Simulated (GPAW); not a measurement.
# 1T-PdTe2 monolayer: dipole along the normal against field, fitted and tested on a withheld row

System: 1T-PdTe2 monolayer, 2 Te and 1 Pd in the cell. Cell as run: a = 4.018, b = 4.018, c = 18.761 Å, angles 90.0, 90.0, 120.0°, 3 atoms. From the study “Screening of a field by 1T-PdTe2 monolayer”.

Method: GPAW, PAW setups; layer in a repeated cell with vacuum, relaxation of atoms and in-plane cell; induced dipole against applied field (GPAW 26.7.0). Settings shared by all rows: cutoff 400 eV. The layer's cell and atoms come from the relaxation; spin-orbit coupling and temperature are left out.

The table, with one value held back:

| field (V/Å) | dipole along the normal (e·Å) |
| --- | --- |
| -0.2 | -0.0856 |
| -0.1 | -0.0428 |
| -0.05 | -0.0214 |
| 0 | -0.0002 |
| 0.05 | 0.0214 |
| 0.1 | ? |
| 0.2 | 0.0856 |
| 0.3 | 0.1285 |

**Question.** Choose a law, fit it, and give the withheld dipole along the normal (field = 0.1 V/Å).

**Law.** In a weak field the induced dipole is proportional to the field, so the points should lie on a straight line whose intercept is the permanent dipole. In symbols, p = c0 + c1 F, with dipole along the normal in e·Å.

**Fit.** Least squares on 7 rows: the means are 0.0285714 for F and 0.0122143 for the value; the sums about the means are Sxx = 0.179286 and Sxy = 0.0767671. So c1 = Sxy/Sxx = 0.428183 and c0 = 0.0122143 − c1 × 0.0285714 = -1.9522e-5.

```csv
field (V/Å),computed,fit,computed − fit
-0.2,-0.0856,-0.08566,0.00006
-0.1,-0.0428,-0.04284,0.00004
-0.05,-0.0214,-0.02143,0.00003
0,-0.0002,-0.00002,-0.00018
0.05,0.0214,0.02139,0.00001
0.2,0.0856,0.08562,-0.00002
0.3,0.1285,0.12844,0.00006
```

The slope, 0.428 e Å²/V, is the response of the cell; times 14.40 eV Å it is a polarisability volume α of 6.17 Å³. Over the cell's area of 13.98 Å², 4πα/A = 5.54 Å, which in a slab model is d (1 − 1/ε).

**Prediction.** At field = 0.1 V/Å the law predicts 0.04280 e·Å. The computed value is 0.0428 e·Å, within one unit of its last digit of the prediction. The row lies between fitted rows, so this is an interpolation. The miss is of the size of the rounding of the printed values.

Wall times in the study that this comes from, which may hold more runs than are used here (GPAW, whole script, PBE, Te2Pd, 3 atoms, k-mesh 9×9, cutoff 400 eV): 8 runs, 28 to 94 s each, on 1 thread of Intel Xeon 6975P-C (Granite Rapids), shared host.

[Logs are printed without paths, hosts, clocks, repeated set-up lines and the standing remarks that a program may print on its own settings, such as how far it seeks lower states.]

[Hosts, paths, dates, database ids (printed as entryN), source tags and the programs' standing remarks are cut or masked in the printed files.]
